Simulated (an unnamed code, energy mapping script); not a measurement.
# MnS in the zinc-blende structure: J from the energies of magnetic orders

Aim: the exchange couplings of MnS in the zinc-blende structure from the energies of a few collinear orders, and the ordering temperature that they give.

Main program and level: unnamed code; PBE with U on Mn d by linear response, ortho-atomic projectors; plane waves, U on orthogonalised atomic orbitals unless named otherwise, collinear spin, no spin–orbit coupling.

This is a report of a sequence of runs, with most program output left out.

## Step 1: Starting point

Symmetry: F-43m, No. 216, cubic system. The conventional cell has a = 5.754 Å, b = 5.754 Å, c = 5.754 Å, α = 90.00°, β = 90.00°, γ = 90.00°. Nearest to Mn lie 4 S at 2.49 Å. Nearest to S lie 4 Mn at 2.49 Å. zincblende prototype, lattice guessed from radii. Farther neighbours and most contacts between anions are not listed.

This cell was built for the study (zincblende prototype, lattice guessed from radii), not taken from an experiment; the compound need not form in this structure.

The cell was relaxed beforehand in the unnamed code under PBE with U = 4 eV on Mn d, ortho-atomic projectors, from parallel moments.

With a computed U no number in the result is fitted to experiment, though U carries the errors of its own one-shot run.

## Step 2: U by linear response

A small shift of the shell's potential moves charge, once with all else frozen (χ₀) and once with the crystal screening it (χ); U is the difference of their inverses, taken as matrices. The response is summed over a mesh of wavevectors, so that a shifted site feels less of its own images.

input.yaml reads:

```yaml
crystal:
  lattice:
    - [0.0, -2.876820651, -2.876820651]
    - [-2.876820651, 0.0, -2.876820651]
    - [2.876820651, 2.876820651, -5.753641302]
  atoms:
    - { symbol: Mn, position: [0.5, 0.5, 0.5], spin: 4.5 }
    - { symbol: Mn, position: [0.0, 0.0, 0.0], spin: -4.5 }
    - { symbol: S, position: [0.125, 0.125, 0.625] }
    - { symbol: S, position: [0.625, 0.625, 0.125] }
magnetization:
  spin_polarized: true
kpoints:
  mp_grid: { grid: [8, 8, 8] }
hamiltonian:
  xc: pbe
  hubbard:
    sites: [{ species: Mn, l: d, u_eff: linear-response }]
    projectors: ortho-atomic
    lr: { qmesh: [2, 2, 2], qmesh_shift: [0.5, 0.5, 0.5] }
scf:
  occupations: { method: fermi_dirac, width: 0.05 }
output:
  eigenvalues: true
```

Run with:

```sh
dft run input.yaml --threads 4 --pin off --max-ram 8192MiB --backend cpu --events-out ev --progress --plain --runs-dir out
```

Elapsed: 5 min, on 4 threads of Arm Neoverse V2, shared host; peak memory 4.4 GiB.

Bare and screened response, and U:

```
site  electrons  χ₀ (1/eV)  χ (1/eV)  U (eV)
 Mn1      5.418    -0.2305   -0.1172    4.17
 Mn2      5.418    -0.2305   -0.1172    4.17
```

For Mn1 the on-site elements alone give 1/χ₀ − 1/χ = 4.19 eV, the inverses of the full matrices 4.17 eV, and the program reports 4.17 eV. The state, moments and gap printed next belong to the closing SCF at this U.

The mean over each element's sites is typed into the runs below, where the first set of runs used U = 4 eV on Mn d, ortho-atomic projectors.

## Step 3: Seed run in the crystal's own cell

A corrected shell can settle in several orbital fillings. One parallel run, with an occupation width a fifth wider than the orders use, therefore is to supply the occupation matrices. All orders start from them.

input.yaml reads:

```yaml
crystal:
  lattice:
    - [0.0, 2.876820651, 2.876820651]
    - [2.876820651, 0.0, 2.876820651]
    - [2.876820651, 2.876820651, 0.0]
  atoms:
    - { symbol: Mn, position: [0.0, 0.0, 0.0], spin: 4.5 }
    - { symbol: S, position: [0.25, 0.25, 0.25] }
magnetization:
  spin_polarized: true
kpoints:
  mp_grid: { grid: [8, 8, 8] }
hamiltonian:
  xc: pbe
  hubbard:
    sites: [{ species: Mn, l: d, u_eff: 4.17 }]
    projectors: ortho-atomic
scf:
  occupations: { method: fermi_dirac, width: 0.06 }
output:
  eigenvalues: true
```

The job ended after 1.5 s (4 threads; peak memory 0.33 GiB).

Read from the output:

```yaml
final_state: ferromagnetic
electrons_in_the_corrected_shells: 5.226 e
largest_moment: 4.434 μB
```

## Step 4: Order 1: parallel, cell A of 4 atoms

The parallel order is the zero of energy for this cell and mesh.

input.yaml reads:

```yaml
crystal:
  lattice:
    - [0.0, -2.876820651, -2.876820651]
    - [-2.876820651, 0.0, -2.876820651]
    - [2.876820651, 2.876820651, -5.753641302]
  atoms:
    - { symbol: Mn, position: [0.5, 0.5, 0.5], spin: 4.5 }
    - { symbol: Mn, position: [0.0, 0.0, 0.0], spin: 4.5 }
    - { symbol: S, position: [0.125, 0.125, 0.625] }
    - { symbol: S, position: [0.625, 0.625, 0.125] }
magnetization:
  spin_polarized: true
kpoints:
  mp_grid: { grid: [7, 7, 7] }
hamiltonian:
  xc: pbe
  hubbard:
    sites:
      - { species: Mn, l: d, u_eff: 4.17 }
      - { site: 0, l: d, u_eff: 4.17, starting_ns: [{ spin: up, occupation_matrix: mn1_major }, { spin: down, occupation_matrix: mn1_minor }] }
      - { site: 1, l: d, u_eff: 4.17, starting_ns: [{ spin: up, occupation_matrix: mn1_major }, { spin: down, occupation_matrix: mn1_minor }] }
    projectors: ortho-atomic
    occupation_matrices:
      mn1_major:
        matrix:
          - [0.997, 0.0, 0.0, 0.0, 0.0]
          - [0.0, 0.995, 0.0, 0.0, 0.0]
          - [0.0, 0.0, 0.995, 0.0, 0.0]
          - [0.0, 0.0, 0.0, 0.997, 0.0]
          - [0.0, 0.0, 0.0, 0.0, 0.995]
      mn1_minor:
        matrix:
          - [0.021, 0.0, 0.0, 0.0, 0.0]
          - [0.0, 0.068, 0.0, 0.0, 0.0]
          - [0.0, 0.0, 0.068, 0.0, 0.0]
          - [0.0, 0.0, 0.0, 0.021, 0.0]
          - [0.0, 0.0, 0.0, 0.0, 0.068]
scf:
  occupations: { method: fermi_dirac, width: 0.05 }
output:
  eigenvalues: true
```

The job ended after 7.4 s (4 threads; peak memory 0.49 GiB).

Spin moment in the sphere by atom:

```
atom  spin moment in the sphere (μB)
 Mn1                            4.43
 Mn2                            4.43
  S3                            0.03
  S4                            0.03
```

The run ends ferromagnetic.

## Step 5: Compensated +− start in cell A (4 atoms)

This order reverses 6 of the 12 neighbours at 4.07 Å, 6 of the 6 neighbours at 5.75 Å and 12 of the 24 neighbours at 7.05 Å, counted for an average magnetic atom.

input.yaml: that of step 4 with these lines changed.

```diff
@@ -7,3 +7,3 @@
     - { symbol: Mn, position: [0.5, 0.5, 0.5], spin: 4.5 }
-    - { symbol: Mn, position: [0.0, 0.0, 0.0], spin: 4.5 }
+    - { symbol: Mn, position: [0.0, 0.0, 0.0], spin: -4.5 }
     - { symbol: S, position: [0.125, 0.125, 0.625] }
@@ -20,3 +20,3 @@
       - { site: 0, l: d, u_eff: 4.17, starting_ns: [{ spin: up, occupation_matrix: mn1_major }, { spin: down, occupation_matrix: mn1_minor }] }
-      - { site: 1, l: d, u_eff: 4.17, starting_ns: [{ spin: up, occupation_matrix: mn1_major }, { spin: down, occupation_matrix: mn1_minor }] }
+      - { site: 1, l: d, u_eff: 4.17, starting_ns: [{ spin: up, occupation_matrix: mn1_minor }, { spin: down, occupation_matrix: mn1_major }] }
     projectors: ortho-atomic
```

Wall time 4.1 s (4 threads); peak memory 0.48 GiB.

Spin moment in the sphere by atom:

```
atom  spin moment in the sphere (μB)
 Mn1                            4.39
 Mn2                           -4.39
  S3                            0.01
  S4                           -0.01
```

The run ends antiferromagnetic, 48.26 meV a magnetic atom below the parallel order of its cell.

## Step 6: Order 3: parallel, cell B of 4 atoms

The parallel order again, as the reference for this cell.

This run holds the same structure in another cell (c 7.047 → 5.754 Å, α 73.2 → 90.0°, β 73.2 → 90.0°, γ 60.0 → 90.0°).

input.yaml reads:

```yaml
crystal:
  lattice:
    - [0.0, -2.876820651, -2.876820651]
    - [0.0, 2.876820651, -2.876820651]
    - [5.753641302, 0.0, 0.0]
  atoms:
    - { symbol: Mn, position: [0.5, 0.5, 0.5], spin: 4.5 }
    - { symbol: Mn, position: [0.0, 0.0, 0.0], spin: 4.5 }
    - { symbol: S, position: [0.0, 0.5, 0.75] }
    - { symbol: S, position: [0.5, 0.0, 0.25] }
magnetization:
  spin_polarized: true
kpoints:
  mp_grid: { grid: [6, 6, 5] }
hamiltonian:
  xc: pbe
  hubbard:
    sites:
      - { species: Mn, l: d, u_eff: 4.17 }
      - { site: 0, l: d, u_eff: 4.17, starting_ns: [{ spin: up, occupation_matrix: mn1_major }, { spin: down, occupation_matrix: mn1_minor }] }
      - { site: 1, l: d, u_eff: 4.17, starting_ns: [{ spin: up, occupation_matrix: mn1_major }, { spin: down, occupation_matrix: mn1_minor }] }
    projectors: ortho-atomic
    occupation_matrices:
      mn1_major:
        matrix:
          - [0.997, 0.0, 0.0, 0.0, 0.0]
          - [0.0, 0.995, 0.0, 0.0, 0.0]
          - [0.0, 0.0, 0.995, 0.0, 0.0]
          - [0.0, 0.0, 0.0, 0.997, 0.0]
          - [0.0, 0.0, 0.0, 0.0, 0.995]
      mn1_minor:
        matrix:
          - [0.021, 0.0, 0.0, 0.0, 0.0]
          - [0.0, 0.068, 0.0, 0.0, 0.0]
          - [0.0, 0.0, 0.068, 0.0, 0.0]
          - [0.0, 0.0, 0.0, 0.021, 0.0]
          - [0.0, 0.0, 0.0, 0.0, 0.068]
scf:
  occupations: { method: fermi_dirac, width: 0.05 }
output:
  eigenvalues: true
```

Wall time 5.5 s (4 threads); peak memory 0.43 GiB; 20 s of CPU time.

The run ends ferromagnetic. For each magnetic atom its energy differs from the parallel run of the first cell by 0.20 meV, an error that one common reference would have brought in.

## Step 7: Compensated +− start in cell B (4 atoms)

This order reverses 8 of the 12 neighbours at 4.07 Å, 0 of the 6 neighbours at 5.75 Å and 16 of the 24 neighbours at 7.05 Å, counted for an average magnetic atom.

input.yaml: that of step 6 with these lines changed.

```diff
@@ -7,3 +7,3 @@
     - { symbol: Mn, position: [0.5, 0.5, 0.5], spin: 4.5 }
-    - { symbol: Mn, position: [0.0, 0.0, 0.0], spin: 4.5 }
+    - { symbol: Mn, position: [0.0, 0.0, 0.0], spin: -4.5 }
     - { symbol: S, position: [0.0, 0.5, 0.75] }
@@ -20,3 +20,3 @@
       - { site: 0, l: d, u_eff: 4.17, starting_ns: [{ spin: up, occupation_matrix: mn1_major }, { spin: down, occupation_matrix: mn1_minor }] }
-      - { site: 1, l: d, u_eff: 4.17, starting_ns: [{ spin: up, occupation_matrix: mn1_major }, { spin: down, occupation_matrix: mn1_minor }] }
+      - { site: 1, l: d, u_eff: 4.17, starting_ns: [{ spin: up, occupation_matrix: mn1_minor }, { spin: down, occupation_matrix: mn1_major }] }
     projectors: ortho-atomic
```

Wall time 3.1 s (4 threads); peak memory 0.42 GiB.

The run ends antiferromagnetic, 62.88 meV a magnetic atom below the parallel order of its cell.

## Step 8: Run 5 (parallel; cell C, 6 atoms)

input.yaml reads:

```yaml
crystal:
  lattice:
    - [0.0, 2.876820651, 2.876820651]
    - [-2.876820651, 0.0, -2.876820651]
    - [-5.753641302, -5.753641302, 5.753641302]
  atoms:
    - { symbol: Mn, position: [0.0, 0.0, 0.0], spin: 4.5 }
    - { symbol: Mn, position: [0.333333333, 0.666666667, 0.666666667], spin: 4.5 }
    - { symbol: Mn, position: [0.666666667, 0.333333333, 0.333333333], spin: 4.5 }
    - { symbol: S, position: [0.333333333, 0.666666667, 0.916666667] }
    - { symbol: S, position: [0.666666667, 0.333333333, 0.583333333] }
    - { symbol: S, position: [0.0, 0.0, 0.25] }
magnetization:
  spin_polarized: true
kpoints:
  mp_grid: { grid: [7, 7, 3] }
hamiltonian:
  xc: pbe
  hubbard:
    sites:
      - { species: Mn, l: d, u_eff: 4.17 }
      - { site: 0, l: d, u_eff: 4.17, starting_ns: [{ spin: up, occupation_matrix: mn1_major }, { spin: down, occupation_matrix: mn1_minor }] }
      - { site: 1, l: d, u_eff: 4.17, starting_ns: [{ spin: up, occupation_matrix: mn1_major }, { spin: down, occupation_matrix: mn1_minor }] }
      - { site: 2, l: d, u_eff: 4.17, starting_ns: [{ spin: up, occupation_matrix: mn1_major }, { spin: down, occupation_matrix: mn1_minor }] }
    projectors: ortho-atomic
    occupation_matrices:
      mn1_major:
        matrix:
          - [0.997, 0.0, 0.0, 0.0, 0.0]
          - [0.0, 0.995, 0.0, 0.0, 0.0]
          - [0.0, 0.0, 0.995, 0.0, 0.0]
          - [0.0, 0.0, 0.0, 0.997, 0.0]
          - [0.0, 0.0, 0.0, 0.0, 0.995]
      mn1_minor:
        matrix:
          - [0.021, 0.0, 0.0, 0.0, 0.0]
          - [0.0, 0.068, 0.0, 0.0, 0.0]
          - [0.0, 0.0, 0.068, 0.0, 0.0]
          - [0.0, 0.0, 0.0, 0.021, 0.0]
          - [0.0, 0.0, 0.0, 0.0, 0.068]
scf:
  occupations: { method: fermi_dirac, width: 0.05 }
output:
  eigenvalues: true
```

Elapsed: 8.4 s, on 4 threads; peak memory 0.54 GiB.

The run ends ferromagnetic. For each magnetic atom its energy differs from the parallel run of the first cell by 0.02 meV, an error that one common reference would have brought in.

## Step 9: Order 6: uncompensated ++−, cell C of 6 atoms

This order reverses 4 of the 12 neighbours at 4.07 Å, 4 of the 6 neighbours at 5.75 Å and 12 of the 24 neighbours at 7.05 Å, counted for an average magnetic atom.

input.yaml: that of step 8 with these lines changed.

```diff
@@ -8,3 +8,3 @@
     - { symbol: Mn, position: [0.333333333, 0.666666667, 0.666666667], spin: 4.5 }
-    - { symbol: Mn, position: [0.666666667, 0.333333333, 0.333333333], spin: 4.5 }
+    - { symbol: Mn, position: [0.666666667, 0.333333333, 0.333333333], spin: -4.5 }
     - { symbol: S, position: [0.333333333, 0.666666667, 0.916666667] }
@@ -23,3 +23,3 @@
       - { site: 1, l: d, u_eff: 4.17, starting_ns: [{ spin: up, occupation_matrix: mn1_major }, { spin: down, occupation_matrix: mn1_minor }] }
-      - { site: 2, l: d, u_eff: 4.17, starting_ns: [{ spin: up, occupation_matrix: mn1_major }, { spin: down, occupation_matrix: mn1_minor }] }
+      - { site: 2, l: d, u_eff: 4.17, starting_ns: [{ spin: up, occupation_matrix: mn1_minor }, { spin: down, occupation_matrix: mn1_major }] }
     projectors: ortho-atomic
```

The job ended after 8.2 s (4 threads; peak memory 0.56 GiB; 31 s of CPU time).

The run ends ferrimagnetic, 32.65 meV a magnetic atom below the parallel order of its cell.

## Step 10: Run 7 (parallel; cell D, 6 atoms)

A new cell needs its own zero of energy.

This run holds the same structure in another cell (b 4.068 → 5.754 Å, c 9.966 → 7.047 Å, α 90.0 → 114.1°, β 90.0 → 106.8°, γ 120.0 → 90.0°).

input.yaml reads:

```yaml
crystal:
  lattice:
    - [0.0, -2.876820651, -2.876820651]
    - [-5.753641302, 0.0, 0.0]
    - [2.876820651, 5.753641302, -2.876820651]
  atoms:
    - { symbol: Mn, position: [0.666666667, 0.666666667, 0.333333333], spin: 4.5 }
    - { symbol: Mn, position: [0.333333333, 0.333333333, 0.666666667], spin: 4.5 }
    - { symbol: Mn, position: [0.0, 0.0, 0.0], spin: 4.5 }
    - { symbol: S, position: [0.166666667, 0.416666667, 0.333333333] }
    - { symbol: S, position: [0.833333333, 0.083333333, 0.666666667] }
    - { symbol: S, position: [0.5, 0.75, 0.0] }
magnetization:
  spin_polarized: true
kpoints:
  mp_grid: { grid: [7, 7, 7] }
hamiltonian:
  xc: pbe
  hubbard:
    sites:
      - { species: Mn, l: d, u_eff: 4.17 }
      - { site: 0, l: d, u_eff: 4.17, starting_ns: [{ spin: up, occupation_matrix: mn1_major }, { spin: down, occupation_matrix: mn1_minor }] }
      - { site: 1, l: d, u_eff: 4.17, starting_ns: [{ spin: up, occupation_matrix: mn1_major }, { spin: down, occupation_matrix: mn1_minor }] }
      - { site: 2, l: d, u_eff: 4.17, starting_ns: [{ spin: up, occupation_matrix: mn1_major }, { spin: down, occupation_matrix: mn1_minor }] }
    projectors: ortho-atomic
    occupation_matrices:
      mn1_major:
        matrix:
          - [0.997, 0.0, 0.0, 0.0, 0.0]
          - [0.0, 0.995, 0.0, 0.0, 0.0]
          - [0.0, 0.0, 0.995, 0.0, 0.0]
          - [0.0, 0.0, 0.0, 0.997, 0.0]
          - [0.0, 0.0, 0.0, 0.0, 0.995]
      mn1_minor:
        matrix:
          - [0.021, 0.0, 0.0, 0.0, 0.0]
          - [0.0, 0.068, 0.0, 0.0, 0.0]
          - [0.0, 0.0, 0.068, 0.0, 0.0]
          - [0.0, 0.0, 0.0, 0.021, 0.0]
          - [0.0, 0.0, 0.0, 0.0, 0.068]
scf:
  occupations: { method: fermi_dirac, width: 0.05 }
output:
  eigenvalues: true
```

Wall time 30 s (4 threads); peak memory 0.9 GiB.

The run ends ferromagnetic. For each magnetic atom its energy differs from the parallel run of the first cell by -0.12 meV, an error that one common reference would have brought in.

## Step 11: Uncompensated ++− start in cell D (6 atoms)

This order reverses 6.67 of the 12 neighbours at 4.07 Å, 2.67 of the 6 neighbours at 5.75 Å and 8 of the 24 neighbours at 7.05 Å, counted for an average magnetic atom.

input.yaml: that of step 10 with these lines changed.

```diff
@@ -8,3 +8,3 @@
     - { symbol: Mn, position: [0.333333333, 0.333333333, 0.666666667], spin: 4.5 }
-    - { symbol: Mn, position: [0.0, 0.0, 0.0], spin: 4.5 }
+    - { symbol: Mn, position: [0.0, 0.0, 0.0], spin: -4.5 }
     - { symbol: S, position: [0.166666667, 0.416666667, 0.333333333] }
@@ -23,3 +23,3 @@
       - { site: 1, l: d, u_eff: 4.17, starting_ns: [{ spin: up, occupation_matrix: mn1_major }, { spin: down, occupation_matrix: mn1_minor }] }
-      - { site: 2, l: d, u_eff: 4.17, starting_ns: [{ spin: up, occupation_matrix: mn1_major }, { spin: down, occupation_matrix: mn1_minor }] }
+      - { site: 2, l: d, u_eff: 4.17, starting_ns: [{ spin: up, occupation_matrix: mn1_minor }, { spin: down, occupation_matrix: mn1_major }] }
     projectors: ortho-atomic
```

It took 32 s on 4 threads; peak memory 0.94 GiB; 2.1 min of CPU time.

The run ends ferrimagnetic, 53.29 meV a magnetic atom below the parallel order of its cell.

## Step 12: Run 9 (parallel; cell E, 6 atoms)

This run holds the same structure in another cell (b 5.754 → 4.068 Å, c 7.047 → 9.097 Å, α 114.1 → 102.9°, β 106.8 → 102.9°).

input.yaml reads:

```yaml
crystal:
  lattice:
    - [0.0, 2.876820651, 2.876820651]
    - [0.0, 2.876820651, -2.876820651]
    - [-8.630461953, -2.876820651, 0.0]
  atoms:
    - { symbol: Mn, position: [0.0, 0.0, 0.0], spin: 4.5 }
    - { symbol: Mn, position: [0.333333333, 0.333333333, 0.666666667], spin: 4.5 }
    - { symbol: Mn, position: [0.666666667, 0.666666667, 0.333333333], spin: 4.5 }
    - { symbol: S, position: [0.416666667, 0.916666667, 0.833333333] }
    - { symbol: S, position: [0.75, 0.25, 0.5] }
    - { symbol: S, position: [0.083333333, 0.583333333, 0.166666667] }
magnetization:
  spin_polarized: true
kpoints:
  mp_grid: { grid: [7, 7, 7] }
hamiltonian:
  xc: pbe
  hubbard:
    sites:
      - { species: Mn, l: d, u_eff: 4.17 }
      - { site: 0, l: d, u_eff: 4.17, starting_ns: [{ spin: up, occupation_matrix: mn1_major }, { spin: down, occupation_matrix: mn1_minor }] }
      - { site: 1, l: d, u_eff: 4.17, starting_ns: [{ spin: up, occupation_matrix: mn1_major }, { spin: down, occupation_matrix: mn1_minor }] }
      - { site: 2, l: d, u_eff: 4.17, starting_ns: [{ spin: up, occupation_matrix: mn1_major }, { spin: down, occupation_matrix: mn1_minor }] }
    projectors: ortho-atomic
    occupation_matrices:
      mn1_major:
        matrix:
          - [0.997, 0.0, 0.0, 0.0, 0.0]
          - [0.0, 0.995, 0.0, 0.0, 0.0]
          - [0.0, 0.0, 0.995, 0.0, 0.0]
          - [0.0, 0.0, 0.0, 0.997, 0.0]
          - [0.0, 0.0, 0.0, 0.0, 0.995]
      mn1_minor:
        matrix:
          - [0.021, 0.0, 0.0, 0.0, 0.0]
          - [0.0, 0.068, 0.0, 0.0, 0.0]
          - [0.0, 0.0, 0.068, 0.0, 0.0]
          - [0.0, 0.0, 0.0, 0.021, 0.0]
          - [0.0, 0.0, 0.0, 0.0, 0.068]
scf:
  occupations: { method: fermi_dirac, width: 0.05 }
output:
  eigenvalues: true
```

Run time: 18 s. Hardware: 4 threads; peak memory 0.7 GiB; 71 s of CPU time.

The run ends ferromagnetic. For each magnetic atom its energy differs from the parallel run of the first cell by -0.08 meV, an error that one common reference would have brought in.

[end of part 1 of 2]

[Logs and program files are shortened in this print: banners, set-up blocks, solver, clock and traceback lines can be left out without a mark of their own.]

[Logs are printed without paths, hosts, clocks, repeated set-up lines and the standing remarks that a program may print on its own settings, such as how far it seeks lower states.]

[Hosts, paths, dates, database ids (printed as entryN), source tags and the programs' standing remarks are cut or masked in the printed files.]

[Where a cell is said to come from a database of computed structures, the database is the Materials Project.]
